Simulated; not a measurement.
# WTe2/WTe2/WTe2 (multilayer of trigonal-prismatic sheets): band gap by G0W0 on PBEsol

How far does one-shot GW move the PBEsol gap of WTe2/WTe2/WTe2 (multilayer of trigonal-prismatic sheets)?

Method: PBEsol, then G0W0 on it, plane waves, PAW.

## 1. The starting structure

The cell holds 9 atoms: 3 W and 6 Te. Cell: a = 3.441 Å, b = 3.441 Å, c = 57.300 Å, α = 90.0°, β = 90.0°, γ = 120.0°. Regions: layer 1 (WTe2), 3 atoms (1 W and 2 Te); layer 2 (WTe2), 3 atoms (1 W and 2 Te); layer 3 (WTe2), 3 atoms (1 W and 2 Te). Vacuum lies along c.

The structure was relaxed with PBEsol-D3(BJ). The runs that relaxed it are not among those shown. Spin-orbit coupling is left out unless a step names it. The default PAW set here is soft_2. Its files were made with PBE. The Coulomb interaction is cut off across the vacuum.

## 2. The PBEsol band structure

The cheap functional maps the bands first; the places of the edges decide which points the dearer methods must see.

This step: DFT, PBEsol, plane waves, PAW.

input.yaml reads:

```yaml
crystal:
  lattice:
    - [3.4405640781, 0.0, 0.0]
    - [-1.720282039, 2.979615895, 0.0]
    - [0.0, 0.0, 57.3]
  atoms:
    - { symbol: W, position: [0.3333333333, 0.6666666667, 0.3832128411] }
    - { symbol: Te, position: [0.6666666667, 0.3333333333, 0.4151189316] }
    - { symbol: Te, position: [0.6666666667, 0.3333333333, 0.3513639983] }
    - { symbol: W, position: [0.6666666667, 0.3333333333, 0.5] }
    - { symbol: Te, position: [0.3333333333, 0.6666666667, 0.5318395953] }
    - { symbol: Te, position: [0.3333333333, 0.6666666667, 0.4681604047] }
    - { symbol: W, position: [0.3333333333, 0.6666666667, 0.6167871589] }
    - { symbol: Te, position: [0.6666666667, 0.3333333333, 0.6486360017] }
    - { symbol: Te, position: [0.6666666667, 0.3333333333, 0.5848810684] }
  periodic: [true, true, false]
kpoints:
  mp_grid: { grid: [6, 6, 1] }
  band_path:
    path:
      - [0, 0, 0]
      - [0.5, 0, 0]
      - [0.3333333333333, 0.3333333333333, 0]
      - [0, 0, 0]
    npoints: 10
hamiltonian:
  xc: pbesol
scf:
  occupations: { method: fermi_dirac, width: 0.02 }
  n_extra_bands: 7
output:
  eigenvalues: true
  write_density: true
  write_potential: true
  elf: true
  volumetric_format: npy
```

Command:

```bash
dft run input.yaml --threads 3 --pin off --max-ram 92160MiB --backend cuda --events-out ev --progress --plain --runs-dir out --devices 1 --max-vram 13GiB
```

Numbers of over 12 decimals in the logs are rounded to 6 here.

Log:

```text
scf.n_extra_bands = 7 over 69 filled bands (N_el = 138.0): the run solves 76 bands
GPUs: using 1 of 1 available (devices: 1).
Engine: dft, x86_64-unknown-linux-gnu
Pseudopotentials: kind: paw
Pseudopotential: W, paw, valence charge 14, recommended cutoff 420 eV (normal), W.paw
Pseudopotential: Te, paw, valence charge 16, recommended cutoff 420 eV (normal), Te.paw
Functional definition: PBEsol
  exchange = pbesol_x
  correlation = pbesol_c
device memory: the entry about to start is reckoned to put 6.7 GiB on a device that reports 50.7 GiB free (of which the cap on the GPU budget leaves the run 13.0 GiB)
GPU FFT provider: cuFFT
GPU libraries: cuBLAS 13.8.2, cuFFT 12.4.0, cuSOLVER 12.3.4
Crystal: 9 atoms, lattice volume = 587.414 Å³
Basis set: ecut = 420 eV, 11435 PW (Γ)
Bands: 76, of which v1, the nominal top of the filled ones, is band 69 counted from 1 (68 counted from 0)
Symmetry: 12 space group operations
Space group: P-6m2 (ITA 187), of the structure as read, at distance tolerance 8.4e-5 Å
k-points: 7 of 36 (time reversal used)
Non-local potential: W, projectors of the file, l = 0: 3, l = 1: 2, l = 2: 2, l = 3: 1
Non-local potential: Te, projectors of the file, l = 0: 2, l = 1: 2, l = 2: 2, l = 3: 2
PAW form: soft (Blöchl's): semilocal exchange-correlation on the pseudo side does not see the compensation charge
PAW frozen core: W, regenerated for the run's functional, and the local potential with it (the file was generated under x = pbe(κ = 0.804, μ = 0.219515), c = pbe(β = 0.066725))
PAW frozen core: Te, regenerated for the run's functional, and the local potential with it (the file was generated under x = pbe(κ = 0.804, μ = 0.219515), c = pbe(β = 0.066725))
PAW one-centre angular grid: W, 590 points (default); XC on 64 Gauss nodes
PAW one-centre angular grid: Te, 590 points (default); XC on 64 Gauss nodes
Initial density: superposition of atomic densities (neutral atoms: chi_scale 0, normalization atom), corrected by the library's trained network
Initial wavefunctions: pseudopotential atomic-orbital guess
GPU buffer pool allocated for 221184 grid points (all kernels)
GPU transforms: local potential and band sums: pruned to the plane-wave sphere, on 24×24×384
Functional: x = pbesol(κ = 0.804, μ = 0.123457), c = pbesol(β = 0.046)
SCF iter   1: F=—  HF=-72179.351382 eV  |F-HF|=—  |Δ(HF+E_count)|=         —  Δρ=2.93e-3  dr2=7.16e-2  ethr=1.77e-3  ⟨swp⟩=12.1  Hψ=3167  notcnv=0
preconditioner: auto → Resta (q_TF=auto, 2.143 Å⁻¹)  ε∞=3.7  [insulator: Δε(μ)=0.787 eV  Ē_g=6.860 eV  σ=0.020 eV  W_gap=1.00  n_scr=80 (ndim 8)  ℏωp=11.3 eV  f_vac=0.636  D(μ)=0.00/eV (n_scr^D=0)  ε∞_Penn≈3.7  vacuum switching on, ρ_ref=3.4e-3 e/Å³]
SCF iter   2: F=—  HF=-72179.352646 eV  |F-HF|=—  |Δ(HF+E_count)|=   1.26e-3  Δρ=1.70e-3  dr2=8.01e-2  ethr=5.19e-5  ⟨swp⟩=4.9  Hψ=1361  notcnv=0  defer=10
SCF iter   3: F=—  HF=-72179.351298 eV  |F-HF|=—  |Δ(HF+E_count)|=   1.35e-3  Δρ=1.13e-3  dr2=1.65e-2  ethr=5.19e-5  ⟨swp⟩=4.9  Hψ=828  notcnv=0  defer=10
SCF iter   4: F=—  HF=-72179.351576 eV  |F-HF|=—  |Δ(HF+E_count)|=   2.77e-4  Δρ=4.65e-4  dr2=3.47e-3  ethr=1.20e-5  ⟨swp⟩=3.1  Hψ=828  notcnv=0  defer=10
SCF iter   5: F=—  HF=-72179.351811 eV  |F-HF|=—  |Δ(HF+E_count)|=   2.35e-4  Δρ=1.54e-4  dr2=4.49e-4  ethr=2.51e-6  ⟨swp⟩=3.0  Hψ=832  notcnv=0  defer=10
SCF iter   6: F=—  HF=-72179.352440 eV  |F-HF|=—  |Δ(HF+E_count)|=   6.29e-4  Δρ=4.21e-5  dr2=3.28e-5  ethr=3.26e-7  ⟨swp⟩=3.0  Hψ=835  notcnv=0  defer=10
SCF iter   7: F=—  HF=-72179.352816 eV  |F-HF|=—  |Δ(HF+E_count)|=   3.77e-4  Δρ=2.94e-5  dr2=2.08e-5  ethr=2.38e-8  ⟨swp⟩=3.9  Hψ=1041  notcnv=0  defer=10
SCF iter   8: F=—  HF=-72179.352817 eV  |F-HF|=—  |Δ(HF+E_count)|=   1.10e-6  Δρ=1.56e-5  dr2=3.03e-6  ethr=1.50e-8  ⟨swp⟩=2.9  Hψ=808  notcnv=0  defer=10
SCF iter   9: F=—  HF=-72179.352819 eV  |F-HF|=—  |Δ(HF+E_count)|=   1.21e-6  Δρ=4.65e-6  dr2=2.62e-7  ethr=2.20e-9  ⟨swp⟩=3.0  Hψ=895  notcnv=0  defer=10
SCF iter  10: F=-72179.352819 eV  HF=-72179.352819 eV  |F-HF|=1.72e-8  |Δ(HF+E_count)|=   1.51e-7  Δρ=1.47e-6  dr2=3.76e-8  ethr=7.25e-11  ⟨swp⟩=15.1  Hψ=2238  notcnv=0
SCF 1 converged in 10 iterations: F = -72179.352819 eV  dr2 = 3.76e-8
  greatest PAW one-centre occupation: 1.000 electrons in one spin orbital (limit 2), on the W atom at site 6 (counted from 0), in its partial waves of l = 0
device memory: the entry about to start is reckoned to put 4.9 GiB on a device that reports 59.4 GiB free (of which the cap on the GPU budget leaves the run 13.0 GiB)
NSCF: frozen V_eff on 31 k-points
WARN: The output density's exchange-correlation potential varies sharply where the density is thin. Do not read a vacuum level from v_tot or v_xc, or from such a field of the output density. On a cell that repeats whose density bears no net charge and no dipole along the vacuum's axis use v_es (v_loc + v_h of the components); under efield.dipole_correction with no amplitude use v_es + v_field, which holds any externa [...]
SCF converged after 10 iterations
Free energy (F): -72179.352819 eV
Harris-Foulkes:  -72179.352819 eV  (|F-HF|=1.72e-8)
Internal energy: -72179.352819 eV  (E = F + TS)
E sigma→0 (E₀):  -72179.352819 eV
Fermi energy:    -4.122822 eV
--- Per-component energies (eV) ---
  E_band       = -4224.065774
  E_kinetic    = 2452.671393
  E_local      = -1313165.838159  (includes V_loc(G=0)·N_el)
  E_nonlocal   = -1832.032942
  E_hartree    = 656170.180222
  E_xc         = -1542.413368
  E_vxc        = -1349.761406  (∫ρ·V_xc dr)
  E_paw        = -52820.973612  (= ΣΔE_a)
  E_vpaw       = -2669.488344  (= ΣTr[D̂ρ^β])
  E_aug_tail   = -0.001314  (compensation charges beyond the density's cutoff)
  E_ewald      = 638556.140693
  E_core_change = 2.914268  (= ΣΔE_core)
  E_smearing   = -0.000000  (= −TS)
  E_closure    = -0.000000  (closes the sum)
  Σ components = -72179.352819   (vs F -72179.352819, Δ=0.00e0)
--- Band table (eV; the first three rows and the last of 7) ---
  k-point 0: bands = [... 65 lower, -5.4317, -5.4317, -4.6018, -4.5168, -1.4399 (-1.4399°), -1.4399 (-1.4399°), -1.3866, -1.3866, ... 3 higher]
  k-point 1: bands = [... 65 lower, -5.6364, -5.6108, -5.0764, -4.9816, -2.6034, -2.4963, -2.3328, -2.1449, ... 3 higher]
  k-point 2: bands = [... 65 lower, -5.8769, -5.4491, -5.3137, -5.2237, -3.2019, -2.9996, -2.7450, -2.7407, ... 3 higher]
  k-point 6: bands = [... 65 lower, -6.6042, -4.9592, -4.7834, -4.5813, -3.3909, -3.3309, -3.3190, -3.3181, ... 3 higher]
  ° read free of the cell's end (the report's vacuum.weakly_bound_levels)
```

Wall time 8.5 s (1 × NVIDIA H100 80GB HBM3 (shared by 6 runs) with 3 threads of AMD EPYC 7R13 (Zen 3), shared host); peak memory 1.1 GiB.

In the SCF lines HF is the Harris–Foulkes energy and dr2 the Hartree energy of the density residual, in eV; the loop may stop once dr2 is under the threshold and the program's other checks hold. Hψ counts applications of the Hamiltonian.

Numbers from this step:

| Item | Value |
| --- | --- |
| filled bands | 69 |
| gap | 0.7238 eV |
| valence top at | Γ |
| conduction bottom at | k = (0.200, 0.200, 0.000) |
| least direct gap | 1.190 eV |
| cell height | 57.3 Å |
| thickness between outer atoms | 17.03 Å |
| ionisation potential (top face) | 4.517 eV |
| electron affinity (top face) | 3.793 eV |

The gap is indirect, with the least direct gap 0.47 eV higher.

Electronic bands along the path, in eV, zero at the top of the highest nominally filled band:

```csv
point,band 66,band 67,band 68,band 69,band 70,band 71,band 72,band 73
Γ,-0.91,-0.91,-0.09,0.00,3.08,3.08,3.13,3.13
halfway,-1.16,-1.14,-1.12,-1.08,1.31,1.52,1.80,2.02
M,-1.28,-0.73,-0.50,-0.32,1.79,1.83,1.86,1.88
halfway,-1.96,-0.75,-0.52,-0.35,1.60,1.68,1.74,1.80
K,-2.09,-0.44,-0.27,-0.06,1.13,1.19,1.20,1.20
halfway,-1.20,-0.87,-0.74,-0.66,0.82,1.13,1.49,1.84
Γ,-0.91,-0.91,-0.09,0.00,3.08,3.08,3.13,3.13
```

Electrostatic potential energy in the ca plane at fractional y = 0.333, with atoms of Te and W within 0.2 Å of it. With pseudopotentials it is smooth inside the atoms' cores, unlike the true potential.

Values in eV, 5 rows by 16 columns, each cell a mean:
```
  0   0   0   0   0  -1 -13 -15  -9  -7 -16 -15  -3  -4  -8 -24
  0   0   0   0   0  -2  -9   4 -12  -8  -2  -6  -4  -2 -10 -27
  0   0   0   0   0  -1 -13 -14  -9  -7 -15 -15  -3  -4  -8 -24
  0   0   0   0   0   0  -4  -7 -10 -11  -7  -5  -2 -11 -11  -7
  0   0   0   0   0   0  -3  -6 -10 -12  -6  -4  -2 -12 -11  -6
```
Columns run along c (16.0 Å, from fractional 0.23 to 0.51 of the cell; values clipped at the 3rd and 97th percentile), rows up along a (3.4 Å). Atoms in or near the plane, at fractional coordinates: Te at (0.42, 0.67), Te at (0.35, 0.67), W at (0.50, 0.67).

Valence density in the ca plane at fractional y = 0.333, with atoms of Te and W within 0.2 Å of it. It is the smooth field of the valence electrons, not physical close to the nuclei.

Ten steps, logarithmic in the rise over the least value, from '0' (0 e/Å³) to '9' (14 e/Å³), each cell a mean:
```
00000000000000001234433222233443211112222345
00000000000000002368863222235886321011123577
00000000000000012479974211247998421001123677
00000000000000012479973211237997421001123677
00000000000000001346643222234664311111222466
00000000000000001123332222223332111112222233
00000000000000000111222233222211101123332222
00000000000000000011112233221111001123332221
00000000000000000122222222222222111122322222
```
Columns run along c (16.0 Å, from fractional 0.23 to 0.51 of the cell), rows up along a (3.4 Å). Atoms in or near the plane, at fractional coordinates: Te at (0.42, 0.67), Te at (0.35, 0.67), W at (0.50, 0.67).

(Continued in part 2 of 2.)

[Paths, hosts, dates, memory and timing lines, banners, echoed tables and standing remarks are left out of the program output.]

[Logs are printed without paths, hosts, clocks, repeated set-up lines and the standing remarks that a program may print on its own settings, such as how far it seeks lower states.]

[Runs of the session that timed out or met a known fault of the program may be left out.]

[Cells called generated may have been cut or substituted from an entry of the Crystallography Open Database or the Materials Project.]

[Hosts, paths, dates, database ids (printed as entryN), source tags and the programs' standing remarks are cut or masked in the printed files.]
